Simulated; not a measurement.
# Amorphous As2Se3: valence band and core levels, part 5 of 7

How wide do site differences make the core lines of amorphous As2Se3?

DFT, PBEsol, plane-wave PAW, default files, scalar-relativistic.

So far. Step 5 (Dynamics at 300 K): Beyond half the shortest lattice vector, 4.7 Å, g(r) counts periodic images.

## 6. Relaxation

The quenched cell is relaxed to a local minimum.

The input, input.yaml:

```yaml
crystal:
  lattice:
    - [9.4267787381, 0.0, 0.0]
    - [0.0, 9.4267787381, 0.0]
    - [0.0, 0.0, 9.4267787381]
  atoms:
    - { symbol: As, position: [0.5624436392, 0.5240848612, 0.3061467676] }
    - { symbol: As, position: [0.3836463184, 0.8731118548, 0.6986273725] }
    - { symbol: As, position: [0.7290869608, 0.3674749012, 0.7413913455] }
    - { symbol: As, position: [0.1825192931, -0.0129352724, 0.8306254511] }
    - { symbol: As, position: [0.7617741355, 0.2489282203, 0.3276845639] }
    - { symbol: As, position: [0.2126365774, 0.1045911493, 0.4100865209] }
    - { symbol: As, position: [1.0020966713, 0.6436545155, -0.1743608689] }
    - { symbol: As, position: [0.9060459343, 0.4233011042, 0.4652587819] }
    - { symbol: As, position: [1.0789731546, 0.3533284598, 0.7416718315] }
    - { symbol: As, position: [0.447294206, 0.1842958055, 0.8421305864] }
    - { symbol: As, position: [0.681066094, 1.0034333716, 1.0215197427] }
    - { symbol: As, position: [0.5474116209, 0.7162283163, 0.4932564345] }
    - { symbol: Se, position: [0.3159835736, 0.4194984298, 0.8429518022] }
    - { symbol: Se, position: [0.9076495722, 0.6971621492, 0.4519659799] }
    - { symbol: Se, position: [0.4688805852, 0.1404515454, 0.486663625] }
    - { symbol: Se, position: [0.3020223858, 0.7746290718, 0.9183193969] }
    - { symbol: Se, position: [0.8804184781, 1.0974677185, 0.1432822837] }
    - { symbol: Se, position: [0.2536940766, 1.0451500577, 0.1793990147] }
    - { symbol: Se, position: [0.9626378555, 0.8775547009, 0.7415210434] }
    - { symbol: Se, position: [0.6582784047, 0.7897172457, 0.1657522972] }
    - { symbol: Se, position: [0.1573825002, 0.4251723024, 0.1571297206] }
    - { symbol: Se, position: [0.7460250614, 0.6091564481, 0.8077041191] }
    - { symbol: Se, position: [0.8729779766, 0.089249685, 0.4894066407] }
    - { symbol: Se, position: [0.2776991372, 0.7457157487, 0.4923895371] }
    - { symbol: Se, position: [0.4857271434, 0.1713888035, 0.1181507457] }
    - { symbol: Se, position: [0.1595447989, 0.3649948334, 0.4056278539] }
    - { symbol: Se, position: [0.927299653, 0.3280304944, -0.0537051189] }
    - { symbol: Se, position: [0.5036947043, 0.4632269823, 0.5483796831] }
    - { symbol: Se, position: [0.3360804859, 0.584162886, 0.2058046224] }
    - { symbol: Se, position: [0.8922138983, 0.6822721724, 0.1840248403] }
kpoints:
  mp_grid: { grid: [2, 2, 2] }
scf:
  occupations: { method: fermi_dirac, width: 0.03 }
  n_extra_bands: 23
hamiltonian:
  xc: pbesol
  pseudopotentials: { kind: paw }
output:
  forces: true
relax:
  f_tol: 0.05
  max_steps: 60
```

The run is started by

```bash
> dft run input.yaml --threads 4 --pin off --max-ram 20480MiB --backend cpu --events-out ev --progress --plain --runs-dir out
```

Numbers of over 12 decimals in the logs are rounded to 6 here.

Output:

```text
[...]
Crystal: 30 atoms, lattice volume = 837.703 Å³
Basis set: ecut = 420 eV, 16375 PW (Γ), exchange–correlation on 128×128×128 points (8 copies of the dense FFT grid, shifted against one another)
Bands: 257, of which v1, the nominal top of the filled ones, is band 234 counted from 1 (233 counted from 0)
Symmetry: 1 space group operations
[...]
k-points: 8
[...]
- { symbol: Se, position: [0.826061, 1.051086, 0.187007] }
    - { symbol: Se, position: [0.231421, 0.971081, 0.185635] }
    - { symbol: Se, position: [1.027123, 0.888054, 0.743547] }
    - { symbol: Se, position: [0.623945, 0.737980, 0.071435] }
[...]
- { symbol: Se, position: [1.036828, 0.302171, -0.208692] }
    - { symbol: Se, position: [0.512982, 0.473918, 0.544637] }
    - { symbol: Se, position: [0.262619, 0.620972, 0.252750] }
    - { symbol: Se, position: [0.852499, 0.668695, 0.151627] }
[key lines of the parts left out:]
SCF converged after 9 iterations
Free energy (F): -155389.741995 eV
Fermi energy:    6.787708 eV
```

Run time: 11 min. Hardware: 4 threads of Arm Neoverse V1, shared host; peak memory 4.5 GiB; 43 min of CPU time.

Step by step:

| step | energy less that of the first step (eV) | largest force component (eV/Å) |
| --- | --- | --- |
| 1 | 0.0000 | 1.4446 |
| 2 | -1.4694 | 0.5925 |
| 3 | -2.0449 | 0.5315 |
| 4 | -2.5314 | 0.4871 |
| 5 | -2.8667 | 0.2769 |
| 6 | -3.0415 | 0.2564 |
| 7 | -3.1268 | 0.2805 |
| 8 | -3.2440 | 0.3245 |
| 9 | -3.3884 | 0.3947 |
| 10 | -3.5544 | 0.2854 |
| 11 | -3.7069 | 0.2344 |
| 12 | -3.7903 | 0.1992 |
| 13 | -3.8173 | 0.2315 |
| 14 | -3.7695 | 0.3821 |
| 15 | -3.8492 | 0.0525 |
| 16 | -3.8526 | 0.0626 |
| 17 | -3.8565 | 0.0348 |
| 18 | -3.8597 | 0.0233 |
| 19 | -3.8619 | 0.0286 |
| 20 | -3.8646 | 0.0370 |

Relaxation step 14 was tried and not accepted.

The atoms that moved most (Å):

| atom | dx | dy | dz | length |
| --- | --- | --- | --- | --- |
| Se27 | 1.032 | -0.244 | -1.461 | 1.806 |
| As9 | 1.087 | 1.315 | -0.216 | 1.719 |
| Se20 | -0.324 | -0.488 | -0.889 | 1.064 |
| As5 | -0.765 | -0.648 | 0.301 | 1.047 |
| Se23 | -0.815 | -0.017 | 0.655 | 1.046 |
| Se22 | 0.753 | 0.168 | -0.683 | 1.030 |
| As2 | 0.427 | 0.836 | -0.040 | 0.940 |
| Se13 | 0.364 | 0.358 | 0.742 | 0.901 |

This step gave:

```
free energy             : -155389.7420 eV
energy at zero smearing : -155389.7419 eV
Fermi energy            : 6.788 eV
gap by band count       : 0.4602 eV
```

The relaxation ends 129 meV an atom lower, with a largest force component of 0.037 eV/Å.

## 7. Valence states

First the ground state, then the DOS by atom and shell, which the cross sections turn into spectra.

The input, input.yaml:

```yaml
crystal:
  lattice:
    - [9.4267787381, 0.0, 0.0]
    - [0.0, 9.4267787381, 0.0]
    - [0.0, 0.0, 9.4267787381]
  atoms:
    - { symbol: As, position: [0.5064697569, 0.5532283988, 0.2930679017] }
    - { symbol: As, position: [0.4289316405, 0.9618383522, 0.6943969704] }
    - { symbol: As, position: [0.805314472, 0.3663401596, 0.6927550103] }
    - { symbol: As, position: [0.225528619, 0.0154417379, 0.8517932747] }
    - { symbol: As, position: [0.680583393, 0.1801424362, 0.3595983786] }
    - { symbol: As, position: [0.1957870537, 0.0131934583, 0.4295687155] }
    - { symbol: As, position: [1.0443896396, 0.6637829296, -0.1333561994] }
    - { symbol: As, position: [0.8522086526, 0.3986550613, 0.4331957951] }
    - { symbol: As, position: [1.1942853219, 0.4927873369, 0.7188037108] }
    - { symbol: As, position: [0.4717452771, 0.2330051488, 0.8922226146] }
    - { symbol: As, position: [0.6468776853, 0.9947813644, 1.0165044636] }
    - { symbol: As, position: [0.5642356862, 0.7193197205, 0.4852388088] }
    - { symbol: Se, position: [0.3546373911, 0.4574817548, 0.9216508171] }
    - { symbol: Se, position: [0.8605191317, 0.6594315796, 0.4131995343] }
    - { symbol: Se, position: [0.4014664939, 0.1520561486, 0.4836605154] }
    - { symbol: Se, position: [0.3605137276, 0.8032316757, 0.913812237] }
    - { symbol: Se, position: [0.8260605947, 1.0510858503, 0.1870069576] }
    - { symbol: Se, position: [0.2314210818, 0.9710806452, 0.185634818] }
    - { symbol: Se, position: [1.0271234639, 0.8880543349, 0.7435465948] }
    - { symbol: Se, position: [0.6239451292, 0.7379803994, 0.0714353719] }
    - { symbol: Se, position: [0.1715747224, 0.3939894335, 0.2006119691] }
    - { symbol: Se, position: [0.8258738214, 0.6269759491, 0.7352754794] }
    - { symbol: Se, position: [0.786474381, 0.087401752, 0.5588725384] }
    - { symbol: Se, position: [0.3068855248, 0.7878136375, 0.5440630683] }
    - { symbol: Se, position: [0.4466804516, 0.1407287485, 0.1252063904] }
    - { symbol: Se, position: [0.0987434861, 0.3189146061, 0.4307178619] }
    - { symbol: Se, position: [1.0368279853, 0.3021712718, -0.2086915394] }
    - { symbol: Se, position: [0.5129819798, 0.4739179892, 0.5446369107] }
    - { symbol: Se, position: [0.2626192341, 0.620971977, 0.2527502418] }
    - { symbol: Se, position: [0.8524990983, 0.6686947048, 0.151627405] }
kpoints:
  mp_grid: { grid: [2, 2, 2] }
scf:
  occupations: { method: fermi_dirac, width: 0.03 }
  n_extra_bands: 40
hamiltonian:
  xc: pbesol
  pseudopotentials: { kind: paw }
output:
  forces: true
  stress: true
  efg: { contact_densities: true }
  dos:
    projected:
      site_lists:
        As: [0, 1, 2, 3, 4, 5, 6, 7, 8, 9, 10, 11]
        Se: [12, 13, 14, 15, 16, 17, 18, 19, 20, 21, 22, 23, 24, 25, 26, 27, 28, 29]
    de: 0.05
    e_range: [-30, 12]
    method: { smearing: { sigma: 0.15, scheme: gaussian } }
  write_density: true
  write_potential: true
  elf: true
  volumetric_format: npy
```

Output:

```text
[...]
Crystal: 30 atoms, lattice volume = 837.703 Å³
Basis set: ecut = 420 eV, 16375 PW (Γ), exchange–correlation on 128×128×128 points (8 copies of the dense FFT grid, shifted against one another)
Bands: 274, of which v1, the nominal top of the filled ones, is band 234 counted from 1 (233 counted from 0)
Symmetry: 1 space group operations
[...]
k-points: 8
[...]
SCF iter   1: F=—  HF=-155389.778704 eV  |F-HF|=—  |Δ(HF+E_count)|=         —  Δρ=3.26e-3  dr2=1.80e-1  ethr=1.77e-3  ⟨swp⟩=6.0  Hψ=7784  notcnv=0
[...]
SCF iter  10: F=-155389.741995 eV  HF=-155389.741995 eV  |F-HF|=3.38e-8  |Δ(HF+E_count)|=   2.23e-7  Δρ=1.61e-6  dr2=4.94e-8  ethr=2.14e-11  ⟨swp⟩=12.8  Hψ=15945  notcnv=0
SCF 1 converged in 10 iterations: F = -155389.741995 eV  dr2 = 4.94e-8
[...]
SCF converged after 10 iterations
Free energy (F): -155389.741995 eV
[...]
Internal energy: -155389.741885 eV  (E = F + TS)
E sigma→0 (E₀):  -155389.741940 eV
Entropy (-TS):   -0.000110 eV (-0.004 meV/atom)
Fermi energy:    6.787727 eV
[...]
--- Forces (eV/Å), atoms counted from 1 ---
  atom   1  As    -0.00034789    -0.00609646     0.00839069
  atom   2  As     0.00315484    -0.02545009     0.03571940
  atom   3  As     0.01689230     0.00582957    -0.02380554
  atom   4  As    -0.00330377    -0.01508154    -0.00826634
  atom   5  As    -0.00177138    -0.00278310    -0.01246990
  atom   6  As     0.00331035    -0.01022452    -0.01403364
  atom   7  As     0.00296280    -0.01298639    -0.01065412
  atom   8  As     0.00030900    -0.02256532     0.02417070
  atom   9  As     0.00099117     0.00685429     0.00872829
  atom  10  As    -0.00642276     0.01546159     0.00398743
  atom  11  As     0.03700909    -0.00048815     0.02041335
  atom  12  As     0.01561407     0.00218755    -0.00913179
  atom  13  Se    -0.01009838    -0.01779704    -0.00377422
  atom  14  Se    -0.00763438    -0.00007926    -0.00806196
  atom  15  Se    -0.00374925     0.00995284     0.00534281
  atom  16  Se    -0.00821341     0.02096572    -0.02065296
  atom  17  Se    -0.02438017    -0.00890909     0.01247557
  atom  18  Se    -0.02441850     0.00062717     0.03200371
  atom  19  Se     0.00501925     0.00904660     0.00168856
  atom  20  Se     0.00746494     0.00580840     0.00166291
  atom  21  Se    -0.00767939    -0.01846122     0.00507595
  atom  22  Se     0.00460547     0.00627682    -0.00407545
  atom  23  Se     0.00163219     0.00647041     0.00391441
  atom  24  Se    -0.00826175     0.00143258    -0.01950324
  atom  25  Se     0.02492719     0.01800999    -0.02007472
  atom  26  Se    -0.00922158     0.01336975    -0.00830897
  atom  27  Se    -0.00119043    -0.00983105    -0.00767750
  atom  28  Se     0.00323602     0.00626192     0.00483699
  atom  29  Se    -0.00161309     0.01823256     0.00795715
  atom  30  Se    -0.00879549     0.00395355    -0.00586867
  max |Σ_I F_I| component: 2.71e-5 eV/Å
--- Stress (GPa, compression-positive) ---
       -0.393139       0.435286       0.001645
        0.435286      -0.387777       0.406563
        0.001644       0.406563       0.606498
  P = ⅓ Tr σ = -0.0581 GPa (-0.581 kbar)
--- PAW observables at the nuclei: V_zz in 10²¹ V/m², potentials from the cell's mean, atoms counted from 1 ---
  atom   1  As V_zz =   -14.669592   η = 0.7687   by run symmetry: allowed
            electrostatic potential = -4511.145938 V   contact ρ = 235088.384097 e/Å³
  atom   2  As V_zz =   -18.917908   η = 0.3285   by run symmetry: allowed
            electrostatic potential = -4511.389762 V   contact ρ = 235093.485548 e/Å³
  atom   3  As V_zz =   -12.834773   η = 0.2158   by run symmetry: allowed
            electrostatic potential = -4511.173831 V   contact ρ = 235091.230021 e/Å³
  atom   4  As V_zz =   -10.608816   η = 0.7241   by run symmetry: allowed
            electrostatic potential = -4511.395605 V   contact ρ = 235087.727722 e/Å³
  atom   5  As V_zz =   -15.839649   η = 0.5176   by run symmetry: allowed
            electrostatic potential = -4511.017586 V   contact ρ = 235090.838709 e/Å³
  atom   6  As V_zz =   +14.142181   η = 0.8579   by run symmetry: allowed
            electrostatic potential = -4511.063002 V   contact ρ = 235090.139434 e/Å³
  atom   7  As V_zz =   -14.333596   η = 0.5154   by run symmetry: allowed
            electrostatic potential = -4511.317496 V   contact ρ = 235086.966627 e/Å³
  atom   8  As V_zz =   -13.333773   η = 0.6592   by run symmetry: allowed
            electrostatic potential = -4511.046017 V   contact ρ = 235082.279008 e/Å³
  atom   9  As V_zz =   -16.172689   η = 0.5997   by run symmetry: allowed
            electrostatic potential = -4511.273932 V   contact ρ = 235091.084967 e/Å³
  atom  10  As V_zz =   -18.584731   η = 0.7253   by run symmetry: allowed
            electrostatic potential = -4511.308756 V   contact ρ = 235083.843421 e/Å³
  atom  11  As V_zz =   -12.514102   η = 0.6641   by run symmetry: allowed
            electrostatic potential = -4510.888198 V   contact ρ = 235089.012425 e/Å³
  atom  12  As V_zz =   -13.278888   η = 0.9210   by run symmetry: allowed
            electrostatic potential = -4511.118992 V   contact ρ = 235092.378880 e/Å³
  atom  13  Se V_zz =   -34.936454   η = 0.5409   by run symmetry: allowed
            electrostatic potential = -4707.464308 V   contact ρ = 262412.772191 e/Å³
  atom  14  Se V_zz =   -36.520958   η = 0.5671   by run symmetry: allowed
            electrostatic potential = -4707.164565 V   contact ρ = 262420.549216 e/Å³
  atom  15  Se V_zz =   +29.734650   η = 0.4567   by run symmetry: allowed
            electrostatic potential = -4707.931001 V   contact ρ = 262411.368282 e/Å³
  atom  16  Se V_zz =   +29.965272   η = 0.5800   by run symmetry: allowed
            electrostatic potential = -4707.934053 V   contact ρ = 262413.045031 e/Å³
  atom  17  Se V_zz =   -37.213870   η = 0.4742   by run symmetry: allowed
            electrostatic potential = -4707.778177 V   contact ρ = 262411.430238 e/Å³
  atom  18  Se V_zz =   -35.530267   η = 0.5736   by run symmetry: allowed
            electrostatic potential = -4707.762082 V   contact ρ = 262416.056432 e/Å³
  atom  19  Se V_zz =   -39.365066   η = 0.5080   by run symmetry: allowed
            electrostatic potential = -4707.790609 V   contact ρ = 262412.824888 e/Å³
  atom  20  Se V_zz =   -42.533632   η = 0.7400   by run symmetry: allowed
            electrostatic potential = -4707.281112 V   contact ρ = 262419.343114 e/Å³
  atom  21  Se V_zz =   -58.853416   η = 0.3161   by run symmetry: allowed
            electrostatic potential = -4707.013831 V   contact ρ = 262420.257109 e/Å³
  atom  22  Se V_zz =   -31.012546   η = 0.7687   by run symmetry: allowed
            electrostatic potential = -4707.874316 V   contact ρ = 262410.685219 e/Å³
  atom  23  Se V_zz =   +29.070175   η = 0.8911   by run symmetry: allowed
            electrostatic potential = -4708.192766 V   contact ρ = 262409.731823 e/Å³
  atom  24  Se V_zz =   -19.622522   η = 0.0375   by run symmetry: allowed
            electrostatic potential = -4707.353266 V   contact ρ = 262415.960133 e/Å³
  atom  25  Se V_zz =   +17.835608   η = 0.7924   by run symmetry: allowed
            electrostatic potential = -4706.625782 V   contact ρ = 262422.944075 e/Å³
  atom  26  Se V_zz =   -41.580174   η = 0.3689   by run symmetry: allowed
            electrostatic potential = -4707.186109 V   contact ρ = 262418.422737 e/Å³
  atom  27  Se V_zz =   -37.557335   η = 0.5251   by run symmetry: allowed
            electrostatic potential = -4707.668878 V   contact ρ = 262409.658018 e/Å³
  atom  28  Se V_zz =   -30.807586   η = 0.7613   by run symmetry: allowed
            electrostatic potential = -4707.474624 V   contact ρ = 262414.495646 e/Å³
  atom  29  Se V_zz =   -49.508672   η = 0.5226   by run symmetry: allowed
            electrostatic potential = -4707.269157 V   contact ρ = 262416.544024 e/Å³
  atom  30  Se V_zz =   -52.267508   η = 0.3872   by run symmetry: allowed
            electrostatic potential = -4707.399587 V   contact ρ = 262418.610770 e/Å³
--- Band table (eV; the first three rows and the last of 8) ---
  k-point 0: bands = [... 230 lower, 6.0614, 6.2276, 6.2822, 6.5063, 7.1892, 7.2508, 7.7196, 7.8259, ... 36 higher]
  k-point 1: bands = [... 230 lower, 5.8887, 5.9705, 6.2727, 6.3703, 7.1191, 7.2676, 7.7470, 7.8259, ... 36 higher]
  k-point 2: bands = [... 230 lower, 5.9773, 6.0170, 6.1746, 6.3176, 7.0975, 7.2491, 7.6895, 7.8205, ... 36 higher]
  k-point 7: bands = [... 230 lower, 5.9067, 6.1160, 6.2287, 6.4881, 7.0740, 7.2981, 7.5618, 7.6111, ... 36 higher]
```

It took 77 s on 4 threads; peak memory 4.5 GiB.

A gap read on the k-mesh alone can miss the band edges.

This step gave:

```
pressure                                       : -0.05814 GPa
gap on the k-mesh                              : 0.4602 eV
zero of energy                                 : valence-band maximum
share of occupied states in no projected shell : 0.0087 of the occupied states in the window
```

The DOS has structure finer than the step of the table below, so its rows give means over 1 eV, whole bins alone (the curve runs from -17.4 to 5.39 eV). Peaks (eV: height): total -3.4: 23.0, -2.6: 23.1, -1.3: 25.7, 2.4: 22.0; Se 4p -3.4: 13.1, -2.6: 13.3, -1.2: 19.8, 2.4: 9.56; As 4p -12.6: 1.41, -3.4: 8.13, -2.6: 7.93, 3.6: 10.8; As 4s -14.0: 3.24, -10.6: 5.47, -9.4: 7.19, -8.7: 6.40; Se 4s -14.7: 7.84, -12.6: 10.8, -11.5: 5.12, -10.6: 4.20.

The DOS by E, zero at the valence-band maximum; means over each step; values in states/eV/cell:

| E (eV) | total | Se 4p | As 4p | As 4s | Se 4s |
| --- | --- | --- | --- | --- | --- |
| -16 | 0.309 | 0.0171 | 0.0114 | 0.0567 | 0.223 |
| -15 | 8.95 | 0.568 | 0.598 | 1.91 | 5.85 |
| -14 | 10.7 | 0.662 | 1.01 | 2.35 | 6.69 |
| -13 | 10.9 | 0.480 | 1.09 | 1.07 | 8.28 |
| -12 | 5.04 | 0.430 | 0.326 | 1.03 | 3.24 |
| -11 | 6.62 | 0.691 | 0.457 | 2.87 | 2.58 |
| -10 | 8.17 | 1.06 | 0.457 | 4.27 | 2.36 |
| -9 | 9.03 | 1.24 | 0.509 | 5.16 | 2.09 |
| -8 | 0.199 | 0.0266 | 0.00981 | 0.111 | 0.0504 |
| -7 | 0 | 0 | 0 | 0 | 0 |
| -6 | 3.77 | 2.31 | 1.30 | 0.0441 | 0.0857 |
| -5 | 17.9 | 11.0 | 6.01 | 0.281 | 0.513 |
| -4 | 18.5 | 10.7 | 6.43 | 0.575 | 0.596 |
| -3 | 20.3 | 11.6 | 7.13 | 0.722 | 0.611 |
| -2 | 19.5 | 13.1 | 4.97 | 0.771 | 0.444 |
| -1 | 22.9 | 17.7 | 3.70 | 0.753 | 0.326 |
| 0 | 5.94 | 4.06 | 1.40 | 0.258 | 0.101 |
| 1 | 11.5 | 5.38 | 4.80 | 0.414 | 0.412 |
| 2 | 20.4 | 9.07 | 8.94 | 0.427 | 0.617 |
| 3 | 21.3 | 8.35 | 10.2 | 0.374 | 0.433 |
| 4 | 16.9 | 6.00 | 8.47 | 0.292 | 0.263 |

Sums over each group's atoms; a table of it gives point samples, which can step over narrow peaks. Table of DOS of the group by E, zero at the valence-band maximum; values in states/eV:

| E (eV) | Se: Se 4p | As: As 4p | Se: Se 4s | As: As 4s |
| --- | --- | --- | --- | --- |
| -16 | 0 | 0 | 1.7e-4 | 5.2e-5 |
| -15 | 0.587 | 0.609 | 5.90 | 2.17 |
| -14 | 0.774 | 1.19 | 7.63 | 3.03 |
| -13 | 0.465 | 0.997 | 7.59 | 1.21 |
| -12 | 0.514 | 0.298 | 3.31 | 1.23 |
| -11 | 0.367 | 0.290 | 1.30 | 1.68 |
| -10 | 1.20 | 0.439 | 2.27 | 4.67 |
| -9 | 1.03 | 0.419 | 1.72 | 4.11 |
| -8 | 6.8e-5 | 2.3e-5 | 1.3e-4 | 2.9e-4 |
| -7 | 0 | 0 | 0 | 0 |
| -6 | 0.360 | 0.214 | 0.0128 | 0.00654 |
| -5 | 10.7 | 6.19 | 0.513 | 0.257 |
| -4 | 10.9 | 6.55 | 0.634 | 0.608 |
| -3 | 10.3 | 6.32 | 0.531 | 0.635 |
| -2 | 12.2 | 4.43 | 0.387 | 0.701 |
| -1 | 18.5 | 3.60 | 0.321 | 0.720 |
| 0 | 2.29 | 0.827 | 0.0497 | 0.159 |
| 1 | 4.53 | 3.96 | 0.365 | 0.412 |
| 2 | 8.81 | 9.15 | 0.605 | 0.459 |
| 3 | 8.25 | 10.3 | 0.426 | 0.391 |
| 4 | 6.11 | 8.61 | 0.255 | 0.290 |
| 5 | 0.0506 | 0.0429 | 0.00213 | 0.00209 |

This run's widths, added to any smearing of the DOS itself: Gaussian 0.6 eV, Lorentzian 0.1 eV. Intensity against binding energy, zero at the valence-band maximum; values in % of the maximum within 13 eV:

| binding energy (eV) | 21.2 eV | 40.8 eV | 1486.7 eV | 8047.8 eV | 9251.7 eV |
| --- | --- | --- | --- | --- | --- |
| -1 | 1.02 | 1.05 | 1.08 | 0.548 | 0.502 |
| 0 | 21.4 | 21.7 | 22.0 | 10.5 | 9.57 |
| 1 | 96.8 | 96.7 | 96.4 | 44.6 | 40.3 |
| 2 | 79.2 | 80.3 | 82.4 | 40.1 | 36.5 |
| 3 | 76.5 | 78.1 | 81.7 | 40.5 | 37.0 |
| 4 | 72.9 | 74.3 | 77.7 | 38.4 | 35.0 |
| 5 | 70.9 | 71.1 | 72.9 | 33.9 | 30.7 |
| 6 | 14.1 | 14.1 | 14.5 | 6.72 | 6.07 |
| 7 | 0.862 | 1.08 | 1.36 | 1.05 | 1.01 |
| 8 | 0.814 | 2.23 | 3.89 | 4.58 | 4.55 |
| 9 | 7.46 | 29.3 | 54.7 | 68.2 | 68.0 |
| 10 | 6.66 | 28.6 | 54.5 | 68.6 | 68.4 |
| 11 | - | 19.7 | 39.2 | 50.0 | 49.9 |
| 12 | - | 17.0 | 36.8 | 48.0 | 47.9 |
| 13 | - | 33.3 | 75.8 | 99.9 | 99.9 |
| 14 | - | 35.7 | 77.8 | 101 | 101 |
| 15 | - | 28.4 | 62.7 | 82.6 | 82.5 |
| 16 | - | 1.85 | 4.12 | 5.42 | 5.42 |
| 17 | - | 0.304 | 0.624 | 0.787 | 0.785 |

[end of part 5 of 7]

[Logs are printed without paths, hosts, clocks, repeated set-up lines and the standing remarks that a program may print on its own settings, such as how far it seeks lower states.]

[Hosts, paths, dates, database ids (printed as entryN), source tags and the programs' standing remarks are cut or masked in the printed files.]

[Maps of the electrostatic potential energy from the program leave out the sawtooth potential of an applied field or a dipole correction, so their vacuum need not be flat; work functions include it.]
